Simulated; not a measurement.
# LiBr (model cell, started as zinc blende): phonon inputs changed

Aim: a phonon run on LiBr (model cell, started as zinc blende) at the usual settings, then tests of other inputs against it.

Program: an electronic-structure code. Level of theory: DFT PBEsol, scalar-relativistic, plane waves, PAW; PAW set soft_1. Results are calculated unless marked as measured.

The structure was built from a prototype and need not be the compound's stable phase.

### Step 1. Set-up

It takes space group F-43m (No. 216, cubic). The conventional cell has a = 5.808 Å, b = 5.808 Å, c = 5.808 Å, α = 90.00°, β = 90.00°, γ = 90.00°. Nearest to Li lie 4 Br at 2.51 Å. Br has 4 Li at 2.51 Å nearest. Farther neighbours and most contacts between anions are not listed.

### Step 2. Zone-centre response

The cell comes from relaxations at this level that are not shown. The zone centre comes first: it holds the modes that light can see, as far as symmetry allows. The response to a homogeneous field gives the Born charges and the dielectric tensor, and its change with displacement the Raman tensors.

input.yaml

```yaml
crystal:
  lattice:
    - [0.0, 2.9039360575, 2.9039360575]
    - [2.9039360575, 0.0, 2.9039360575]
    - [2.9039360575, 2.9039360575, 0.0]
  atoms:
    - { symbol: Li, position: [0.0, 0.0, 0.0] }
    - { symbol: Br, position: [0.25, 0.25, 0.25] }
kpoints:
  mp_grid: { grid: [8, 8, 8] }
hamiltonian:
  xc: pbesol
  pseudopotentials: { kind: paw, paw: { folder: soft_1 }, xc_functional: pbe }
scf:
  occupations: { method: fixed }
output:
  eigenvalues: true
phonons:
  method: dfpt
  dielectric: true
  rigid_motions: translations
  raman: true
```

Command:

```sh
dft run input.yaml --threads 4 --pin off --max-ram 10240MiB --backend cpu --events-out ev --progress --plain --runs-dir out
```

Numbers of over 12 decimals in the logs are rounded to 6 here.

The program printed:

```text
Engine: dft, aarch64-unknown-linux-gnu
Pseudopotentials: kind: paw
Pseudopotential: Li, paw, valence charge 3, recommended cutoff 420 eV (normal), soft_1/Li.paw
Pseudopotential: Br, paw, valence charge 7, recommended cutoff 420 eV (normal), soft_1/Br.paw
Functional definition: PBEsol
  exchange = pbesol_x
  correlation = pbesol_c
Crystal: 2 atoms, lattice volume = 48.977 Å³
Basis set: ecut = 420 eV, 941 PW (Γ), exchange–correlation on 60×60×60 points (8 copies of the dense FFT grid, shifted against one another)
Bands: 9, of which v1, the nominal top of the filled ones, is band 5 counted from 1 (4 counted from 0)
Symmetry: 24 space group operations
k-points: 95 of 512 (irreducible under 4 space group operations, time reversal used)
Non-local potential: Li, projectors of the file, l = 0: 3, l = 1: 2, l = 2: 1
Non-local potential: Br, projectors of the file, l = 0: 2, l = 1: 2, l = 2: 2
PAW form: soft (Blöchl's): semilocal exchange-correlation on the pseudo side does not see the compensation charge
PAW frozen core: Br, regenerated for the run's functional, and the local potential with it (the file was generated under x = pbe(κ = 0.804, μ = 0.219515), c = pbe(β = 0.066725))
PAW one-centre angular grid: Li, 110 points (default); XC on 64 Gauss nodes
PAW one-centre angular grid: Br, 110 points (default); XC on 64 Gauss nodes
Initial density: superposition of atomic densities (chi_scale 0.1, normalization cell, long waves kept (reshape's long-wave potential 0.00 eV rms))
Initial wavefunctions: pseudopotential atomic-orbital guess
Functional: x = pbesol(κ = 0.804, μ = 0.123457), c = pbesol(β = 0.046)
SCF iter   1: F=—  HF=-2942.632044 eV  |F-HF|=—  |Δ(HF+E_count)|=         —  Δρ=2.51e-2  dr2=3.21e-1  ethr=3.10e-3  ⟨swp⟩=4.9  Hψ=4990  notcnv=0  defer=49
preconditioner: auto → none  [insulator: Δε(μ)=4.618 eV  Ē_g=12.547 eV  n_scr=8 (ndim 8)  ℏωp=15.0 eV  f_vac=0.001  ε∞_Penn≈2.4]
SCF iter   2: F=—  HF=-2942.567016 eV  |F-HF|=—  |Δ(HF+E_count)|=   6.50e-2  Δρ=1.12e-2  dr2=5.98e-2  ethr=3.10e-3  ⟨swp⟩=2.0  Hψ=1843  notcnv=0  defer=154
SCF iter   3: F=—  HF=-2942.564100 eV  |F-HF|=—  |Δ(HF+E_count)|=   2.92e-3  Δρ=1.56e-3  dr2=1.06e-3  ethr=5.98e-4  ⟨swp⟩=3.0  Hψ=1377  notcnv=0  defer=169
SCF iter   4: F=—  HF=-2942.564215 eV  |F-HF|=—  |Δ(HF+E_count)|=   1.15e-4  Δρ=4.13e-4  dr2=8.76e-5  ethr=1.06e-5  ⟨swp⟩=2.1  Hψ=1367  notcnv=0  defer=182
SCF iter   5: F=—  HF=-2942.564297 eV  |F-HF|=—  |Δ(HF+E_count)|=   8.19e-5  Δρ=4.78e-5  dr2=1.29e-6  ethr=8.76e-7  ⟨swp⟩=2.0  Hψ=1376  notcnv=0  defer=182
SCF iter   6: F=—  HF=-2942.564299 eV  |F-HF|=—  |Δ(HF+E_count)|=   2.28e-6  Δρ=6.06e-6  dr2=1.73e-8  ethr=1.29e-8  ⟨swp⟩=2.0  Hψ=1184  notcnv=0  defer=8
SCF iter   7: F=-2942.564299 eV  HF=-2942.564299 eV  |F-HF|=1.26e-10  |Δ(HF+E_count)|=   4.05e-8  Δρ=4.28e-7  dr2=7.83e-11  ethr=1.00e-12  ⟨swp⟩=8.0  Hψ=6050  notcnv=0
SCF 1 converged in 7 iterations: F = -2942.564299 eV  dr2 = 7.83e-11
  greatest PAW one-centre occupation: 1.000 electrons in one spin orbital (limit 2), on the Li atom at site 0 (counted from 0), in its partial waves of l = 0
DFPT response loops at Γ: preconditioner auto → none (the input reference at scf.mixing.eps_inf says where Resta's filter doesn't serve); β = 0.50; Broyden in place of MSR1
── the response to a field inside a basis, on 8×8×8 k-points: an SCF that follows is theirs, and a resumed run solves both again ──
Bands: 6, of which v1, the nominal top of the filled ones, is band 5 counted from 1 (4 counted from 0)
k-points: 60 of 512 (irreducible under 6 space group operations, time reversal used)
Initial density: handed on by an earlier stage of this run
Initial wavefunctions: pseudopotential atomic-orbital guess (no wavefunctions were taken with the density)
Eigensolver: Dense (60 Hₖ)
SCF iter   1: F=—  HF=-2942.563809 eV  |F-HF|=—  |Δ(HF+E_count)|=         —  Δρ=3.67e-5  dr2=1.07e-7  ethr=1.00e-1
preconditioner: auto → none  [insulator: Δε(μ)=4.995 eV  Ē_g=10.663 eV  n_scr=8 (ndim 8)  ℏωp=15.0 eV  f_vac=0.021  ε∞_Penn≈3.0]
SCF iter   2: F=—  HF=-2942.563811 eV  |F-HF|=—  |Δ(HF+E_count)|=   1.39e-6  Δρ=1.85e-5  dr2=2.75e-8  ethr=1.07e-9
SCF iter   3: F=—  HF=-2942.563811 eV  |F-HF|=—  |Δ(HF+E_count)|=   4.76e-7  Δρ=5.27e-7  dr2=1.88e-10  ethr=2.75e-10
SCF iter   4: F=-2942.563811 eV  HF=-2942.563811 eV  |F-HF|=1.77e-11  |Δ(HF+E_count)|=  5.09e-11  Δρ=1.67e-7  dr2=3.47e-12  ethr=1.88e-12
SCF 1 converged in 4 iterations: F = -2942.563811 eV  dr2 = 3.47e-12
DFPT response loops at Γ: mixed as the last ones told, above
DFPT response loops at Γ: mixed as the last ones told, above
DFPT response loops at Γ: mixed as the last ones told, above
SCF converged after 7 iterations
Free energy (F): -2942.564299 eV
Harris-Foulkes:  -2942.564299 eV  (|F-HF|=1.26e-10)
Internal energy: -2942.564299 eV  (E = F + TS)
E sigma→0 (E₀):  -2942.564299 eV
Fermi energy:    0.267194 eV
--- Per-component energies (eV) ---
  E_band       = -114.494217
  E_kinetic    = 148.757322
  E_local      = -360.415807  (includes V_loc(G=0)·N_el)
  E_nonlocal   = 32.349169
  E_hartree    = 103.962706
  E_xc         = -204.350734
  E_vxc        = -121.263964  (∫ρ·V_xc dr)
  E_paw        = -2291.551390  (= ΣΔE_a)
  E_vpaw       = -21.846527  (= ΣTr[D̂ρ^β])
  E_aug_tail   = 0.000260  (compensation charges beyond the density's cutoff)
  E_ewald      = -371.408097
  E_core_change = 0.092271  (= ΣΔE_core)
  E_smearing   = -0.000000  (= −TS)
  E_closure    = 0.000000  (closes the sum)
  Σ components = -2942.564299   (vs F -2942.564299, Δ=0.00e0)
--- Band table (eV; the first three rows and the last of 95) ---
  k-point 0: bands = ["-42.7153", "-12.6390", "0.2672", "0.2672", "0.2672", "5.1212", "9.0220", "9.0220", "9.0220"]
  k-point 1: bands = ["-42.7152", "-12.6027", "-0.1655", "0.2155", "0.2155", "5.5801", "9.1438", "9.1920", "9.1920"]
  k-point 2: bands = ["-42.7149", "-12.5123", "-0.9992", "0.0972", "0.0972", "6.4335", "9.4052", "9.4052", "9.4618"]
  k-point 94: bands = ["-42.7142", "-12.2919", "-1.2517", "-1.0326", "-0.8111", "7.4102", "9.5093", "9.7933", "10.6872"]
--- Phonons (Γ-DFPT): 2 representative perturbations + reference, on 95 of 512 k-points (Σ response iterations 6) ---
  k mesh reduced under 4 symmetry operations, with k and −k counted as one. Each operation leaves every solved perturbation unchanged. A smaller set is not considered because the run solves the response to a homogeneous field
  ASR residual: 2.416e-5 → 0.000e0 eV/Å²; symmetrization residual: 5.320e-7 eV/Å²
  ASR residual per site (eV/Å²): 1.39e-5 2.42e-5
  Γ frequencies (cm⁻¹): 0.00 0.00 0.00 291.37 291.37 291.37
  ε∞ (high-frequency dielectric tensor):
        2.839986     0.000000    -0.000000
       -0.000000     2.839986     0.000000
        0.000000    -0.000000     2.839986
  ε⁰ (static dielectric tensor: ions relaxed, cell fixed):
        4.758573     0.000000     0.000000
        0.000000     4.758573     0.000000
        0.000000     0.000000     4.758573
  ε⁰ − ε∞ (ionic part):
        1.918587     0.000000     0.000000
        0.000000     1.918587     0.000000
        0.000000     0.000000     1.918587
  softest optical mode at Γ: 291.37 cm⁻¹; the repairs (sum rule, projections) moved no ω² at Γ by more than (0.82 cm⁻¹)²
  Born effective charges Z* (e; rows j = field, columns β = displacement):
    site 0:
         1.01744   -0.00000    0.00000
         0.00000    1.01744   -0.00000
         0.00000    0.00000    1.01744
    site 1:
        -1.01744    0.00000   -0.00000
        -0.00000   -1.01744    0.00000
        -0.00000   -0.00000   -1.01744
  Z* charge neutrality: 1.038e-5 e pre-enforcement
  k-mesh period / interband length: 32.9 Å / 1.46 Å = 22.57 at k = (0.0000, 0.0000, 0.0000), direct gap 4.854 eV — 14 or more, which is no proof of convergence
  Raman tensors (in the event stream and the table raman_tensors.tsv): an entry may err by 1.8e-3 Å², one of the second-order susceptibility by 2.0e-3 pm/V (basis, points and sum rule); their sum over the sites missed zero by 3.927e-6 Å² ahead of its enforcement
  optical modes at Γ without the LO–TO term, one row a degenerate level:
      ω (cm⁻¹)  modes    IR ((D/Å)²/amu)  static Raman (Å⁴/amu)  depolarisation
        291.37      3            11.2204                 3.5872           0.750
  optical modes at Γ + LO–TO along q̂ = [1.0000, 0.0000, 0.0000]:
      ω (cm⁻¹)  modes    IR ((D/Å)²/amu)  static Raman (Å⁴/amu)  depolarisation
        291.37      2             7.4803                 2.3915           0.750
        377.15      1             3.7401                 0.9459           0.750
  optical modes at Γ + LO–TO along q̂ = [0.0000, 1.0000, 0.0000]:
      ω (cm⁻¹)  modes    IR ((D/Å)²/amu)  static Raman (Å⁴/amu)  depolarisation
        291.37      2             7.4803                 2.3915           0.750
        377.15      1             3.7401                 0.9459           0.750
  optical modes at Γ + LO–TO along q̂ = [0.0000, 0.0000, 1.0000]:
      ω (cm⁻¹)  modes    IR ((D/Å)²/amu)  static Raman (Å⁴/amu)  depolarisation
        291.37      2             7.4803                 2.3915           0.750
        377.15      1             3.7401                 0.9459           0.750
```

Run time: 26 s. Hardware: 4 threads of Arm Neoverse V2, shared host; peak memory 0.54 GiB.

Numbers from this step:

```
gap on the k-mesh                                       : 4.854 eV
volume per atom                                         : 24.49 Å³
sum-rule residual before enforcement                    : 2.42e-5 eV/Å²
miss of the charge sum rule                             : 1.04e-5 e
point group                                             : -43m
highest optical mode at the zone centre (no LO-TO term) : 291.4 cm⁻¹
lowest optical zone-centre mode                         : 291.4 cm⁻¹
mean high-frequency dielectric constant                 : 2.84
largest Born charge (third of the trace)                : 1.017 e
mean static dielectric constant                         : 4.759
top of the zone-centre spectrum with the field          : 377.1 cm⁻¹
```

Without the LO-TO term. Patterns of degenerate modes are one choice out of their space. The modes at Γ (shares of kinetic energy by element, %):

| mode | frequency (cm⁻¹) | symmetry | Li % | Br % |
| --- | --- | --- | --- | --- |
| 1 | 0.0 | acoustic | 8 | 92 |
| 2 | 0.0 | acoustic | 8 | 92 |
| 3 | 0.0 | acoustic | 8 | 92 |
| 4 | 291.4 | T2 | 92 | 8 |
| 5 | 291.4 | T2 | 92 | 8 |
| 6 | 291.4 | T2 | 92 | 8 |

Displacements in mode 4 (291.4 cm⁻¹), the largest set to 1:
```
Li1  0.00  0.00  1.00
Br2  0.00  0.00 -0.09
```

Before it was imposed, the acoustic sum rule was missed by 2.4e-5 eV/Å² and the charge sum rule by 1.0e-5 e. Small misses are needed for a sound result but don't prove that mesh and cutoff are converged. The lowest optical mode is real, 291 cm⁻¹.

### Step 3. The dispersion

Stability and thermal properties need the whole zone. Linear response on a 4×4×4 q mesh gives force constants as far as a supercell of that size would, and the tensors from the zone-centre run are typed in so that the long-range dipole term is interpolated apart.

input.yaml, the sections that differ from step 2:

```yaml
phonons:
  method: dfpt
  qmesh: [4, 4, 4]
  temperatures: { t_max: 1000, t_step: 50 }
  qpath:
    path:
      - [[0.0, 0.0, 0.0], [-0.5, -0.5, 0.0], [-0.375, -0.375, 0.25]]
      - [[-0.375, 0.0, 0.375], [0.0, 0.0, 0.0], [0.0, 0.0, 0.5], [-0.5, -0.25, 0.25], [-0.5, -0.5, 0.0]]
    npoints: 10
  non_analytic_term:
    high_frequency_dielectric_tensor: [[2.84, 0.0, 0.0], [0.0, 2.84, 0.0], [0.0, 0.0, 2.84]]
    born_effective_charges:
      - { species: Li, tensor: [[1.0174, 0.0, 0.0], [0.0, 1.0174, 0.0], [0.0, 0.0, 1.0174]] }
      - { species: Br, tensor: [[-1.0174, 0.0, 0.0], [0.0, -1.0174, 0.0], [0.0, 0.0, -1.0174]] }
    source: "zone-centre run at this cell"
# crystal, kpoints, hamiltonian, scf, output: as in step 2
```

The program printed:

```text
Warning: phonons: the dynamical matrix that this run interpolates holds no multipole term above the dipole-dipole one, and a site of this crystal is no centre of inversion, so its interpolated transverse optical and acoustic branches and sound speeds can stay off near Gamma, and the density of states and the thermodynamics with them. What a run solves at a wave vector of phonons.qpoints, Gamma apart, where the deck admits one, is free of this, and under fd what a larger phonons.supercell samples
[...]
Crystal: 2 atoms, lattice volume = 48.977 Å³
Basis set: ecut = 420 eV, 941 PW (Γ), exchange–correlation on 60×60×60 points (8 copies of the dense FFT grid, shifted against one another)
Bands: 9, of which v1, the nominal top of the filled ones, is band 5 counted from 1 (4 counted from 0)
Symmetry: 24 space group operations
k-points: 29 of 512 (time reversal used)
[...]
SCF iter   1: F=—  HF=-2942.632127 eV  |F-HF|=—  |Δ(HF+E_count)|=         —  Δρ=2.51e-2  dr2=3.20e-1  ethr=3.10e-3  ⟨swp⟩=4.9  Hψ=1520  notcnv=0  defer=17
[...]
SCF iter   8: F=-2942.564299 eV  HF=-2942.564299 eV  |F-HF|=5.91e-12  |Δ(HF+E_count)|=  1.84e-10  Δρ=7.23e-8  dr2=2.16e-12  ethr=1.00e-12  ⟨swp⟩=8.1  Hψ=1600  notcnv=0
SCF 1 converged in 8 iterations: F = -2942.564299 eV  dr2 = 2.16e-12
[...]
NSCF: frozen V_eff on 29 k-points
[...]
DFPT response loops at q = (0, 0, 0) (fractional): preconditioner auto → none (the input reference at scf.mixing.eps_inf says where Resta's filter doesn't serve); β = 0.50; Broyden in place of MSR1
[...]
SCF converged after 8 iterations
Free energy (F): -2942.564299 eV
[...]
Internal energy: -2942.564299 eV  (E = F + TS)
E sigma→0 (E₀):  -2942.564299 eV
Fermi energy:    0.267201 eV
[...]
--- Band table (eV; the first three rows and the last of 29) ---
[...]
--- Phonons (Γ-DFPT): 2 representative perturbations + reference (Σ response iterations 6) ---
  ASR residual: 2.211e-5 → 0.000e0 eV/Å²; symmetrization residual: 5.559e-7 eV/Å²
  ASR residual per site (eV/Å²): 2.21e-5 2.07e-7
  Γ frequencies (cm⁻¹): 0.00 0.00 0.00 291.37 291.37 291.37
--- Phonons (arbitrary-q DFPT): 8 irreducible q on the 4×4×4 mesh ---
  q = [0.0000, 0.0000, 0.0000] (star 1, of the zone-centre solve; hermiticity 5.58e-7, symmetrization 3.26e-13): -0.00 0.00 0.00 291.37 291.37 291.37
  q = [0.0000, 0.0000, 0.2500] (star 8, 2 solved perturbations on 288 of 512 k-point pairs; hermiticity 2.38e-7, symmetrization 1.26e-13): 29.09 29.09 77.51 290.27 290.27 365.96
[...]
q = [0.0000, 0.2500, 0.2500] (star 6, 4 solved perturbations in 528 linear systems a pass and spin channel, the states on 164 of 512 k-point pairs; hermiticity 3.23e-7, symmetrization 4.94e-14): 44.34 44.34 77.24 287.95 287.95 372.69
[...]
sum rule: each row above includes the acoustic sum rule's correction from the zone centre's row sums; it moved no ω² by more than (0.93 cm⁻¹)²
  mesh force constants: q→R imaginary residual 1.70e-18; ASR residual 2.211e-5 → 0.000e0 eV/Å²; symmetrization residual 1.776e-15 eV/Å²
  interpolated dispersion: 63 rows × 6 modes
  density of states and harmonic sums: on the 20×20×20 q-mesh, interpolated from the force constants of a 4×4×4 supercell (with the dipole–dipole term of supplied tensors)
  largest difference from the sums on the solved wave vectors: F 1.30e-2 eV, S 1.70e-5 and C_V 3.99e-6 eV/K
  zero-point energy: 0.070639 eV/cell   skipped modes (ω ≤ 0): 3   left out of the sums: 6.25e-5 of the cell's modes: C_V's classical limit lies that fraction below 3 k_B per atom; for a crystal, a wire or a layer, F and S can be off by more, and a phonons.interpolated_qmesh denser along its periods is the remedy for the sampling
```

Elapsed: 38 s, on 4 threads; peak memory 0.69 GiB.

Numbers from this step:

- sum-rule residual before enforcement: 2.21e-5 eV/Å²
- lowest frequency on the path: 0 cm⁻¹
- highest frequency on the path or at a solved wavevector: 377.1 cm⁻¹
- mean frequency: 189.9 cm⁻¹
- Debye temperature (second moment): 422 K
- logarithmic mean frequency: 140 cm⁻¹
- lowest mode on the q mesh (acoustic modes at Γ apart): 29.09 cm⁻¹
- zero-point energy per atom: 35.32 meV
- heat capacity at 300 K: 22.72 J/(mol atoms K)
- vibrational entropy at 300 K: 36.05 J/(mol atoms K)
- edges of the widest gap between branches, on path and mesh: 112, 284.9 cm⁻¹

Frequencies (cm⁻¹) solved at each irreducible wavevector; negative means imaginary. Frequencies by wavevector, by row:

```
q in reciprocal lattice units  star  mode 1  mode 2  mode 3  mode 4  mode 5  mode 6
                        0 0 0     1       0       0       0   291.4   291.4   291.4
                     0 0 0.25     8    29.1    29.1    77.5   290.3   290.3     366
                     0 0 -0.5     4    39.7    39.7     112   289.9   289.9   353.3
                  0 0.25 0.25     6    44.3    44.3    77.2   287.9   287.9   372.7
                  0 0.25 -0.5    24    52.3    70.2   103.9   287.2   293.4   350.7
                 0 0.25 -0.25    12    42.2    71.2    95.8   289.1   295.8   346.9
                  0 -0.5 -0.5     3    60.6    60.6   111.6   284.9   284.9   369.1
              0.25 -0.5 -0.25     6    73.5    74.8   103.6     285   301.5   338.2
```

Symmetry leaves 8 wavevectors to solve. The lowest mode among them, the acoustic zeros apart, lies at q = (0, 0, 0.25) and is real, 29.1 cm⁻¹.

(Part 1 of 2 ends here.)

[Logs are printed without paths, hosts, clocks, repeated set-up lines and the standing remarks that a program may print on its own settings, such as how far it seeks lower states.]

[Hosts, paths, dates, database ids (printed as entryN), source tags and the programs' standing remarks are cut or masked in the printed files.]
